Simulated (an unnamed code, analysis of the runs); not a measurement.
# Scatterers in a linear Na chain, part 2 of 2

Wanted: T(E), conductance and thermopower of the chain with each of a few defects.

unnamed code; DFT LDA, plane waves, PAW; relaxation of a chain's period (the session's first sound run).

So far, conductance of the junction (G₀): step 5 (transmission between the leads, 14 atoms, spin none) 0.304. Also channels at the energy nearest the Fermi level, one spin: step 3 (bands of the perfect wire) 1.

### 7. Relaxing the junction, 12 atoms, spin collinear

This step: DFT LDA, plane waves, PAW; relaxation of a junction in a chain, ends held (unnamed code).

System of this step: linear Na chain, two Na replaced by Mn, 2 periods apart. The cell holds 12 atoms: 10 Na and 2 Mn. Cell: a = 7.500 Å, b = 7.500 Å, c = 38.145 Å, α = 90.0°, β = 90.0°, γ = 90.0°. Regions: held atoms, 8 atoms (8 Na); free atoms, 4 atoms (2 Na and 2 Mn). Vacuum lies along a and b. The structure's axis is c.

4 atoms at the defect are free to relax, while 8 stay where the perfect chain has them, so that the ends still repeat as a lead.

File input.yaml:

```yaml
crystal:
  lattice:
    - [7.5, 0.0, 0.0]
    - [0.0, 7.5, 0.0]
    - [0.0, 0.0, 38.1448367835]
  atoms:
    - { symbol: Na, position: [0.5, 0.5, 0.0] }
    - { symbol: Na, position: [0.5, 0.5, 0.085456819] }
    - { symbol: Na, position: [0.5, 0.5, 0.170913637] }
    - { symbol: Na, position: [0.5, 0.5, 0.256370456] }
    - { symbol: Na, position: [0.5, 0.5, 0.341827275] }
    - { symbol: Mn, position: [0.5, 0.5, 0.420913637], spin: 4.0 }
    - { symbol: Na, position: [0.5, 0.5, 0.5] }
    - { symbol: Mn, position: [0.5, 0.5, 0.579086363], spin: 4.0 }
    - { symbol: Na, position: [0.5, 0.5, 0.658172725] }
    - { symbol: Na, position: [0.5, 0.5, 0.743629544] }
    - { symbol: Na, position: [0.5, 0.5, 0.829086363] }
    - { symbol: Na, position: [0.5, 0.5, 0.914543181] }
magnetization:
  spin_polarized: true
kpoints:
  mp_grid: { grid: [1, 1, 2] }
scf:
  occupations: { method: fermi_dirac, width: 0.05 }
hamiltonian:
  xc: lda
relax:
  constraints: [{ sites: [0, 1, 2, 3, 8, 9, 10, 11] }]
  f_tol: 0.03
  max_steps: 40
```

Started as:

```
> dft run input.yaml --threads 4 --pin off --max-ram 8192MiB --backend cpu --events-out ev --progress --plain --runs-dir out
```

Elapsed: 57 s, on 4 threads of Intel Xeon Platinum 8259CL at 2.50GHz (Skylake/Cascade Lake), shared host; peak memory 2.9 GiB.

Relaxation path:

```csv
step,energy less that of the first step (eV),largest force component (eV/Å)
1,0.0000,0.0577
2,-0.0005,0.0464
3,-0.0015,0.0025
```

The atoms that moved most (Å):

```csv
atom,dx,dy,dz,length
Na5,0.000,0.000,-0.057,0.057
Mn6,0.000,0.000,-0.034,0.034
Na7,0.000,0.000,-0.029,0.029
Mn8,0.000,0.000,-0.023,0.023
```

Final coordinates:

```cif
data_structure
_symmetry_space_group_name_H-M 'P 1'
_symmetry_Int_Tables_number 1
_cell_length_a 7.5000
_cell_length_b 7.5000
_cell_length_c 38.1448
_cell_angle_alpha 90.000
_cell_angle_beta 90.000
_cell_angle_gamma 90.000
_cell_volume 2145.65
loop_
_atom_site_label
_atom_site_type_symbol
_atom_site_fract_x
_atom_site_fract_y
_atom_site_fract_z
_atom_site_occupancy
Na1 Na 0.50000 0.50000 0.00000 1
Na2 Na 0.50000 0.50000 0.08546 1
Na3 Na 0.50000 0.50000 0.17091 1
Na4 Na 0.50000 0.50000 0.25637 1
Na5 Na 0.50000 0.50000 0.34034 1
Mn6 Mn 0.50000 0.50000 0.42002 1
Na7 Na 0.50000 0.50000 0.49923 1
Mn8 Mn 0.50000 0.50000 0.57850 1
Na9 Na 0.50000 0.50000 0.65817 1
Na10 Na 0.50000 0.50000 0.74363 1
Na11 Na 0.50000 0.50000 0.82909 1
Na12 Na 0.50000 0.50000 0.91454 1
```

Numbers from this step:

- energy at zero smearing: -22334.0214 eV
- total moment: 9.451 μB
- absolute moment: 9.697 μB

Site moment by atom:

```csv
atom,site moment (μB)
Na1,0.00
Na2,0.00
Na3,0.00
Na4,-0.01
Na5,0.00
Mn6,4.44
Na7,0.01
Mn8,4.44
Na9,0.00
Na10,-0.01
Na11,0.00
Na12,0.00
```

The largest force component on a free atom ends at 0.003 eV/Å, under the limit of 0.03. The first Mn ends nearest to Na at 3.02 Å and Na at 3.04 Å; its sphere holds +4.44 μB.

### 8. Transmission, 12 atoms, spin collinear

This step: DFT LDA, plane waves, PAW; transmission of a junction in a chain (unnamed code).

The transmission is computed for this geometry, now with spin, unlike the transmission run before, since moments are present or seeded here.

File input.yaml:

```yaml
crystal:
  lattice:
    - [7.5, 0.0, 0.0]
    - [0.0, 7.5, 0.0]
    - [0.0, 0.0, 38.1448367835]
  atoms:
    - { symbol: Na, position: [0.5, 0.5, 0.0] }
    - { symbol: Na, position: [0.5, 0.5, 0.085456819] }
    - { symbol: Na, position: [0.5, 0.5, 0.170913637] }
    - { symbol: Na, position: [0.5, 0.5, 0.256370456] }
    - { symbol: Na, position: [0.5, 0.5, 0.3403363878] }
    - { symbol: Mn, position: [0.5, 0.5, 0.4200172965], spin: 4.44 }
    - { symbol: Na, position: [0.5, 0.5, 0.4992278897] }
    - { symbol: Mn, position: [0.5, 0.5, 0.5784952175], spin: 4.44 }
    - { symbol: Na, position: [0.5, 0.5, 0.658172725] }
    - { symbol: Na, position: [0.5, 0.5, 0.743629544] }
    - { symbol: Na, position: [0.5, 0.5, 0.829086363] }
    - { symbol: Na, position: [0.5, 0.5, 0.914543181] }
magnetization:
  spin_polarized: true
kpoints:
  mp_grid: { grid: [1, 1, 4] }
scf:
  occupations: { method: fermi_dirac, width: 0.05 }
hamiltonian:
  xc: lda
output:
  transmission:
    e_range: [-2, 2]
    de: 0.035
    kmesh: [1, 1]
    reduced_basis: true
    leads: [[11, 0]]
  dos: { projected: true, e_range: [-4, 3] }
  write_potential: true
  write_density: true
  volumetric_format: npy
```

It took 1.9 min on 4 threads; peak memory 3.2 GiB; 6.6 min of CPU time.

Numbers from this step:

- energy at zero smearing: -22334.0200 eV
- total moment: 9.578 μB
- absolute moment: 9.744 μB
- transmission at the energy nearest the Fermi level, spin up: 0.9857
- transmission at the energy nearest the Fermi level, spin down: 0.5360
- channels at the energy nearest the Fermi level, spin up: 1
- channels at the energy nearest the Fermi level, spin down: 1
- step of the lead's Hamiltonian: 29.9 meV
- conductance of the junction: 0.7458 G₀

Transmission against energy, zero at the Fermi level:

```csv
energy (eV),spin up,spin down
-2.00,0,0
-1.90,0,0
-1.79,0,0
-1.69,0,0
-1.58,0,0
-1.48,0,0
-1.37,0,0
-1.23,0,0
-1.12,0,0
-1.02,0,0
-0.92,4.0e-5,0
-0.81,0.0544,0.0397
-0.70,0.136,0.0844
-0.60,0.237,0.134
-0.49,0.408,0.195
-0.39,0.641,0.269
-0.28,0.834,0.354
-0.18,0.933,0.443
-0.07,0.973,0.523
-0.01,0.986,0.536
0.07,0.993,0.335
0.17,0.998,0.903
0.28,1.000,0.938
0.38,1.000,0.974
0.48,1.000,0.993
0.59,1.000,1.000
0.69,0.999,0.999
0.80,0.993,0.997
0.91,0.978,0.995
1.01,0.953,0.995
1.11,0.916,0.997
1.22,0.869,0.999
1.36,0.795,1.000
1.47,0.734,0.998
1.57,0.671,0.992
1.68,0.607,0.981
1.78,0.542,0.962
1.89,0.474,0.932
1.99,0.395,0.882
```

Table of open channels of the lead by energy, zero at the Fermi level:

```csv
energy (eV),spin up,spin down
-0.985,0,0
-0.810,1,1
-0.600,1,1
-0.390,1,1
-0.215,1,1
-0.005,1,1
0.205,1,1
0.415,1,1
0.590,1,1
0.800,1,1
1.010,1,1
1.185,1,1
1.395,1,1
1.605,1,1
1.815,1,1
```

Projected DOS an atom over height of the atomic layer and energy from the Fermi level. Layers: Na Na Na Na Na Mn Na Mn Na Na Na Na (hydrogen named only where alone); broadened by a Gaussian of 0.15 eV, since few k-points sample the long cell.

Values in states/eV, 22 rows by 12 columns, each cell a mean:
```
 0.4  0.4  0.3  0.2  0.3  0.1  0.2  0.1  0.3  0.2  0.3  0.3
 0.3  0.4  0.4  0.3  0.3  0.1  0.3  0.1  0.3  0.3  0.4  0.4
 0.3  0.4  0.4  0.4  0.3  0.1  0.4  0.1  0.3  0.4  0.4  0.4
 0.4  0.4  0.4  0.5  0.4  0.5  0.4  0.5  0.4  0.5  0.4  0.4
 0.4  0.5  0.5  0.5  0.5  5.4  0.6  5.4  0.5  0.5  0.5  0.5
 0.6  0.4  0.6  0.4  0.6 10.7  0.7 10.7  0.6  0.4  0.6  0.4
 0.6  0.6  0.7  0.5  0.8  3.1  0.7  3.1  0.8  0.5  0.6  0.6
 0.7  0.9  0.5  0.9  0.9  0.2  0.6  0.2  0.9  0.9  0.5  0.9
 1.2  1.0  1.1  1.5  0.7  0.1  0.4  0.1  0.7  1.5  1.1  1.0
 1.1  1.2  1.3  1.0  0.3  0.0  0.1  0.0  0.3  1.0  1.3  1.2
 0.3  0.3  0.3  0.2  0.0  0.0  0.0  0.0  0.0  0.1  0.3  0.3
 0.0  0.0  0.0  0.0  0.1  0.4  0.0  0.5  0.1  0.0  0.0  0.0
 0.0  0.0  0.0  0.0  0.3  1.1  0.2  1.1  0.3  0.0  0.0  0.0
 0.0  0.0  0.0  0.0  0.2  0.9  0.6  0.9  0.2  0.0  0.0  0.0
 0.0  0.0  0.0  0.0  0.1  0.5  0.2  0.5  0.1  0.0  0.0  0.0
 0.0  0.0  0.0  0.0  0.2  1.5  0.2  1.5  0.2  0.0  0.0  0.0
 0.0  0.0  0.0  0.0  0.1  1.4  0.3  1.4  0.1  0.0  0.0  0.0
 0.0  0.0  0.0  0.0  0.0  0.3  0.1  0.3  0.0  0.0  0.0  0.0
 0.0  0.0  0.0  0.0  0.0  1.6  0.0  1.6  0.0  0.0  0.0  0.0
 0.0  0.0  0.0  0.0  0.0  8.6  0.1  8.6  0.0  0.0  0.0  0.0
 0.0  0.0  0.0  0.0  0.0  8.4  0.0  8.5  0.0  0.0  0.0  0.0
 0.0  0.0  0.0  0.0  0.0  1.4  0.0  1.4  0.0  0.0  0.0  0.0
```
Columns: height of the atomic layer (Å) from 0 to 34.9; rows upwards: energy from the Fermi level (eV) from -3.98 to 1.47.

Site moment by atom:

```csv
atom,site moment (μB)
Na1,0.00
Na2,0.00
Na3,0.00
Na4,0.00
Na5,0.01
Mn6,4.44
Na7,0.01
Mn8,4.45
Na9,0.01
Na10,0.00
Na11,0.00
Na12,0.00
```

The conductance is 0.746 G₀, with 1 spin-up and 1 spin-down channels open in the lead. The lead's Hamiltonian steps by 29.9 meV, which the program calls too much for a lead. The largest term of the program's error estimate is 13 %.

### 9. Conductance and thermopower from T(E), 12 atoms

This step: Landauer integrals over the computed T(E), interpolated linearly between its energies (analysis of the runs above).

This step gave:

- conductance at 300 K, interpolated from T(E): 0.7809 G₀
- thermopower at 300 K: -4.999 μV/K
- Lorenz number over L0: 1.010
- spin polarisation of the transmission: 27.32 %

T(E) held rigid; rough near sharp steps of T(E). The conductance at 300 K by shift of the leads' level:

```csv
shift of the leads' level (eV),conductance at 300 K (G₀)
-0.90,0.00974
-0.85,0.0280
-0.75,0.0837
-0.70,0.115
-0.60,0.190
-0.55,0.240
-0.50,0.300
-0.40,0.439
-0.35,0.509
-0.30,0.572
-0.20,0.669
-0.15,0.705
-0.05,0.756
0.00,0.781
0.05,0.807
0.15,0.940
0.20,0.955
0.25,0.964
0.35,0.982
0.40,0.988
0.50,0.997
0.55,0.999
0.60,0.999
0.70,0.998
0.75,0.997
0.80,0.994
0.90,0.987
0.95,0.981
1.05,0.967
1.10,0.959
1.15,0.949
1.25,0.926
1.30,0.914
1.35,0.900
1.45,0.870
1.50,0.854
1.60,0.821
1.65,0.803
```

T(E) held rigid; rough near sharp steps of T(E). Table of thermopower at 300 K by shift of the leads' level:

```csv
shift of the leads' level (eV),thermopower at 300 K (μV/K)
-0.90,-195
-0.80,-75.5
-0.70,-41.8
-0.65,-36.9
-0.55,-33.4
-0.45,-27.8
-0.35,-19.1
-0.30,-14.9
-0.20,-8.72
-0.10,-5.14
0.00,-5.00
0.05,-8.19
0.15,-5.02
0.25,-1.47
0.35,-1.11
0.40,-0.857
0.50,-0.390
0.60,-0.0571
0.70,0.190
0.75,0.308
0.85,0.567
0.95,0.875
1.05,1.22
1.10,1.40
1.20,1.77
1.30,2.12
1.40,2.45
1.45,2.61
1.55,2.95
1.65,3.36
```

The two levels move by half the bias each and T(E) is held rigid. Table of current from the zero-bias T(E) by bias:

```csv
bias (V),current from the zero-bias T(E) (μA)
0.000,0
0.100,6.05
0.200,12.2
0.300,18.5
0.400,24.9
0.500,31.1
0.600,37.2
0.700,43.1
0.800,48.7
0.900,54.1
1.000,59.3
1.100,64.2
1.200,68.9
1.300,73.4
1.400,77.8
1.500,82.0
1.600,86.1
1.700,90.1
1.800,94.0
1.900,97.9
2.000,102
```

The thermopower is -5.00 μV/K. The Lorenz ratio is 1.01, where the Wiedemann-Franz law gives 1. Moving the level by up to 0.1 eV either way gives -12 to -4.6 μV/K.

### 10. A varied input: output.transmission.reduced_basis = false

This step: DFT LDA, plane waves, PAW; transmission of a junction in a chain; changed: output.transmission.reduced_basis = false (unnamed code).

System of this step: linear Na chain, HH set into the chain. The cell holds 14 atoms: 12 Na and 2 H. Its edges and angles: a = 7.500 Å, b = 7.500 Å, c = 40.622 Å, α = 90.0°, β = 90.0°, γ = 90.0°. Regions: held atoms, 7 atoms (7 Na); free atoms, 7 atoms (5 Na and 2 H). Vacuum lies along a and b. The structure's axis is c.

The atoms of the transmission run (HH set into the chain) are kept and the input is varied, to see whether the result depends on it.

File input.yaml:

```yaml
crystal:
  lattice:
    - [7.5, 0.0, 0.0]
    - [0.0, 7.5, 0.0]
    - [0.0, 0.0, 40.6222367835]
  atoms:
    - { symbol: Na, position: [0.5, 0.5, 0.0] }
    - { symbol: Na, position: [0.5, 0.5, 0.080245123] }
    - { symbol: Na, position: [0.5, 0.5, 0.160490247] }
    - { symbol: Na, position: [0.5, 0.5, 0.24073537] }
    - { symbol: Na, position: [0.5, 0.5, 0.3165827466] }
    - { symbol: Na, position: [0.5, 0.5, 0.3952566986] }
    - { symbol: Na, position: [0.5, 0.5, 0.4697118293] }
    - { symbol: Na, position: [0.5, 0.5, 0.606274862] }
    - { symbol: Na, position: [0.5, 0.5, 0.6807196799] }
    - { symbol: Na, position: [0.5, 0.5, 0.75926463] }
    - { symbol: Na, position: [0.5, 0.5, 0.839509753] }
    - { symbol: Na, position: [0.5, 0.5, 0.919754877] }
    - { symbol: H, position: [0.5, 0.5, 0.5280806658] }
    - { symbol: H, position: [0.5, 0.5, 0.5474980491] }
kpoints:
  mp_grid: { grid: [1, 1, 3] }
scf:
  occupations: { method: fermi_dirac, width: 0.05 }
hamiltonian:
  xc: lda
output:
  transmission:
    e_range: [-2, 2]
    de: 0.035
    kmesh: [1, 1]
    reduced_basis: false
    leads: [[11, 0]]
  dos: { projected: true, e_range: [-4, 3] }
  write_potential: true
  write_density: true
  volumetric_format: npy
```

Run time: 4.2 min. Hardware: 4 threads; peak memory 3.3 GiB; 16 min of CPU time.

This step gave:

```yaml
energy_at_zero_smearing: -17623.3167 eV
step_of_the_lead_s_hamiltonian: 4 meV
conductance_of_the_junction: 0.3040 G₀
```

Table of transmission, one spin by energy, zero at the Fermi level:

```csv
energy (eV),"transmission, one spin"
-2.000,0
-1.895,0
-1.790,0
-1.685,0
-1.615,0
-1.510,0
-1.405,0
-1.300,0
-1.195,0
-1.090,0
-0.985,0
-0.915,0
-0.880,0.170
-0.810,0.111
-0.705,0.130
-0.600,0.176
-0.495,0.195
-0.390,0.198
-0.285,0.219
-0.215,0.245
-0.110,0.287
-0.005,0.307
0.100,0.297
0.205,0.275
0.310,0.262
0.415,0.264
0.485,0.273
0.590,0.295
0.695,0.320
0.800,0.340
0.905,0.353
1.010,0.361
1.115,0.369
1.185,0.376
1.290,0.391
1.395,0.411
1.500,0.432
1.605,0.449
1.710,0.459
1.815,0.462
1.885,0.463
```

Open channels of the lead, one spin against energy, zero at the Fermi level:

energy (eV), open channels of the lead, one spin and a bar:
```
    -2.00       0.00 
    -1.90       0.00 
    -1.79       0.00 
    -1.69       0.00 
    -1.58       0.00 
    -1.48       0.00 
    -1.37       0.00 
    -1.23       0.00 
    -1.12       0.00 
    -1.02       0.00 
    -0.92       0.00 
    -0.81       1.00 ##############################
    -0.70       1.00 ##############################
    -0.60       1.00 ##############################
    -0.49       1.00 ##############################
    -0.39       1.00 ##############################
    -0.28       1.00 ##############################
    -0.18       1.00 ##############################
    -0.07       1.00 ##############################
    -0.01       1.00 ##############################
     0.07       1.00 ##############################
     0.17       1.00 ##############################
     0.28       1.00 ##############################
     0.38       1.00 ##############################
     0.48       1.00 ##############################
     0.59       1.00 ##############################
     0.69       1.00 ##############################
     0.80       1.00 ##############################
     0.91       1.00 ##############################
     1.01       1.00 ##############################
     1.11       1.00 ##############################
     1.22       1.00 ##############################
     1.36       1.00 ##############################
     1.47       1.00 ##############################
     1.57       1.00 ##############################
     1.68       1.00 ##############################
     1.78       1.00 ##############################
     1.89       1.00 ##############################
     1.99       1.00 ##############################
```

It took 4.2 min against 26 s for the run it varies, and the conductance is 0.304 G₀ against 0.304 G₀.

The transmission at the energy nearest the Fermi level, one spin, channels at the energy nearest the Fermi level, one spin, step of the lead's Hamiltonian and conductance of the junction stay within 0.2 % plus 0.001 of the run it varies.

### 11. Summary of results

| Quantity | Value |
| --- | --- |
| conductance of the perfect wire | 1.000 G₀ |
| conductance, HH set into the chain | 0.304 G₀ |
| thermopower, HH set into the chain | -0.733 μV/K |
| conductance, two Na replaced by Mn, 2 periods apart | 0.746 G₀ |
| thermopower, two Na replaced by Mn, 2 periods apart | -5.00 μV/K |
| spin polarisation of T at the Fermi level, two Na replaced by Mn, 2 periods apart | 27.3 % |

The lowest conductance comes with HH set into the chain (0.304 G₀) and the highest with two Na replaced by Mn, 2 periods apart (0.746 G₀). With HH set into the chain, 30 % of the conductance of that run's own lead (1.000 G₀) is left. With two Na replaced by Mn, 2 periods apart, 75 % of the conductance of that run's own lead (1.000 G₀) is left. A plain interpolation of the computed T(E) gives 0.781 G₀ for that run; the program's 0.746 G₀ comes from its own average, which also places band edges between the computed energies. Transport is coherent and elastic here: the atoms are frozen, so scattering by vibrations plays no part. No search over magnetic orders was made; another may lie lower. In 1 run the program finds the step of the lead's Hamiltonian too large, so longer leads may change the transmission. One term of the program's error estimate for a conductance, of a junction or of the perfect wire, reaches 13 % in this session. The lead's cell of one atom keeps the chain straight and evenly spaced; a zigzag or dimerised form may lie lower.

[Logs are printed without paths, hosts, clocks, repeated set-up lines and the standing remarks that a program may print on its own settings, such as how far it seeks lower states.]

[Hosts, paths, dates, database ids (printed as entryN), source tags and the programs' standing remarks are cut or masked in the printed files.]
